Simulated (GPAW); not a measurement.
# 2H-CrTe2 monolayer: simulated STM images

What would a tunnelling microscope show on 2H-CrTe2 monolayer?

Program: GPAW 26.7.0. Level of theory: GPAW, PAW setups; layer in a repeated cell with vacuum, relaxation of atoms and in-plane cell, in the first sound run; inputs show where later runs differ. Results are calculated unless marked as measured.

### 1. Set-up

The cell holds 3 atoms: 2 Te and 1 Cr. Its edges and angles: a = 3.690 Å, b = 3.690 Å, c = 19.155 Å, α = 90.0°, β = 90.0°, γ = 120.0°. Vacuum lies along c.

### 2. Relaxation

Forces are removed first; all later runs use this geometry.

Input file run.py:

```python
import json
import numpy as np
from ase import Atoms
from ase.filters import FrechetCellFilter
from ase.optimize import BFGS
from gpaw import GPAW, PW

slab = Atoms(
    ['Te', 'Cr', 'Te'],
    positions=[
        [-0.00000, 2.13042, 8.00000],
        [0.00000, 0.00000, 9.57769],
        [-0.00000, 2.13042, 11.15538]],
    cell=[[3.69, 0.0, 0.0], [-1.845, 3.19563, 0.0], [0.0, 0.0, 19.1554]],
    pbc=[True, True, True])

slab.calc = GPAW(mode=PW(600), xc='PBE', kpts={'size': (9, 9, 1), 'gamma': True},
                 occupations={'name': 'fermi-dirac', 'width': 0.05}, nbands='160%',
                 convergence={'density': 1e-05}, maxiter=200,
                 symmetry={'tolerance': 1e-3}, txt='slab.txt')
result = {}
# The in-plane cell is free; stress needs a cell that repeats along all three vectors
path = []
opt = BFGS(FrechetCellFilter(slab, mask=[1, 1, 0, 0, 0, 1]), maxstep=0.2)
opt.attach(lambda: path.append((slab.get_potential_energy(), slab.positions.tolist(), slab.get_forces().tolist())))
result['relaxed'] = bool(opt.run(fmax=0.02, steps=45))
result['path'] = path
result['cell'] = slab.cell.tolist()
print('in-plane lattice', slab.cell.cellpar().round(4)[[0, 1, 5]])
energy = slab.get_potential_energy()
fermi = slab.calc.get_fermi_level()
v = slab.calc.get_electrostatic_potential().mean((0, 1)) - fermi
n = slab.calc.get_pseudo_density().mean((0, 1))
L = slab.cell[2, 2]
z = np.arange(len(v)) * L / len(v)
low, high = slab.positions[:, 2].min(), slab.positions[:, 2].max()
below, above = np.interp([low - 5.8, high + 5.8], z, v)
slopes = [np.interp(x, z, np.gradient(v, z)) for x in (low - 5.8, high + 5.8)]
eps = np.array([[slab.calc.get_eigenvalues(k, s) for k in range(len(slab.calc.get_ibz_k_points()))]
                for s in range(slab.calc.get_number_of_spins())]) - fermi
top, bottom = eps[eps < 0].max(), eps[eps > 0].min()
dipole = slab.get_dipole_moment()[2]
print(f'energy {energy:.4f} eV, Fermi level {fermi:.4f} eV, dipole {dipole:.5f} e A')
print(f'potential 5.8 A off the faces, from the Fermi level: lower {below:.4f} eV, upper {above:.4f} eV')
print(f'slope of the potential there: lower {slopes[0]:.5f}, upper {slopes[1]:.5f} eV/A')
print(f'nearest levels on the mesh: {top:.4f} and {bottom:.4f} eV')
print('magnetic moment', round(slab.get_magnetic_moment(), 3))
result.update(energy=energy, fermi=fermi, dipole=dipole, below=below, above=above, slopes=slopes, edges=[top, bottom],
              z=z.tolist(), v=v.tolist(), n=n.tolist(), positions=slab.positions.tolist(),
              forces=slab.get_forces(apply_constraint=False).tolist(), moments=slab.get_magnetic_moments().tolist())
json.dump(result, open('result.json', 'w'))
```

On the command line:

```console
OMP_NUM_THREADS=1 OPENBLAS_NUM_THREADS=1 python run.py
```

Output:

```text
Step          Energy          fmax
BFGS:    0      -15.845128        0.878419
BFGS:    1      -15.886406        0.852522
BFGS:    2      -16.109750        0.390925
BFGS:    3      -16.116626        0.240950
BFGS:    4      -16.120798        0.158481
BFGS:    5      -16.123090        0.048337
BFGS:    6      -16.123235        0.009176
in-plane lattice [  3.4714   3.4714 120.    ]
energy -16.1231 eV, Fermi level -0.2083 eV, dipole -0.00064 e A
potential 5.8 A off the faces, from the Fermi level: lower 4.5756 eV, upper 4.5764 eV
slope of the potential there: lower -0.00014, upper -0.00026 eV/A
nearest levels on the mesh: -0.2644 and 0.2614 eV
magnetic moment 0.0
```

Run time: 1.8 min. Hardware: 1 thread of Intel Xeon 6975P-C (Granite Rapids), shared host; peak memory 0.38 GiB.

This run has no spin polarisation, although Cr can carry a moment.

This step gave:

- dipole along the normal: -6.43e-4 e·Å
- levels nearest the Fermi level on the mesh: -0.2644, 0.2614 eV from the Fermi level

Electrostatic potential energy of an electron (without an applied field's), less the Fermi level, planar mean against z:

```
z (Å)  electrostatic potential energy of an electron (without an applied field's), less the Fermi level, planar mean (eV)
  0.0                                                                                                                4.58
  0.5                                                                                                                4.58
  1.0                                                                                                                4.58
  1.5                                                                                                                4.58
  2.0                                                                                                                4.58
  2.5                                                                                                                4.58
  3.0                                                                                                                4.58
  3.5                                                                                                                4.58
  4.0                                                                                                                4.57
  4.5                                                                                                                4.57
  5.0                                                                                                                4.55
  5.5                                                                                                                4.48
  6.0                                                                                                                4.19
  6.5                                                                                                                3.06
  7.0                                                                                                               -1.30
  7.5                                                                                                               -14.0
  8.0                                                                                                               -20.7
  8.5                                                                                                               -7.61
  9.0                                                                                                               -4.89
  9.5                                                                                                               -11.4
 10.0                                                                                                               -6.77
 10.5                                                                                                               -5.12
 11.0                                                                                                               -17.1
 11.5                                                                                                               -18.7
 12.0                                                                                                               -4.17
 12.5                                                                                                                2.24
 13.0                                                                                                                3.99
 13.5                                                                                                                4.43
 14.0                                                                                                                4.54
 14.5                                                                                                                4.57
 15.0                                                                                                                4.57
 15.5                                                                                                                4.58
 16.0                                                                                                                4.58
 16.5                                                                                                                4.58
 17.0                                                                                                                4.58
 17.5                                                                                                                4.58
 18.0                                                                                                                4.58
 18.5                                                                                                                4.58
 19.0                                                                                                                4.58
```

Table of pseudo valence density, planar mean by z:

z (Å), pseudo valence density, planar mean (e/Å³) and a bar from the least value:
```
     0.00      0.000 
     0.51      0.000 
     1.03      0.000 
     1.54      0.000 
     2.05      0.000 
     2.57      0.000 
     3.08      0.000 
     3.59      0.000 
     4.10      0.000 
     4.62      0.000 
     5.13      0.001 
     5.64      0.006 
     6.16      0.025 ##
     6.67      0.097 #######
     7.18      0.275 ###################
     7.70      0.163 ###########
     8.21      0.303 #####################
     8.72      0.347 ########################
     9.24      0.377 ##########################
     9.75      0.442 ##############################
    10.26      0.333 #######################
    10.77      0.371 #########################
    11.29      0.107 #######
    11.80      0.309 #####################
    12.31      0.146 ##########
    12.83      0.040 ###
    13.34      0.010 #
    13.85      0.002 
    14.37      0.001 
    14.88      0.000 
    15.39      0.000 
    15.91      0.000 
    16.42      0.000 
    16.93      0.000 
    17.45      0.000 
    17.96      0.000 
    18.47      0.000 
    18.98      0.000
```

The relaxation lowered the energy of the cell by 0.283 eV (energies extrapolated to zero smearing; the optimiser's log prints free energies). The largest force left on a free atom is 0.0092 eV/Å.

(Continued in part 2 of 2.)

[Logs are printed without paths, hosts, clocks, repeated set-up lines and the standing remarks that a program may print on its own settings, such as how far it seeks lower states.]

[Hosts, paths, dates, database ids (printed as entryN), source tags and the programs' standing remarks are cut or masked in the printed files.]
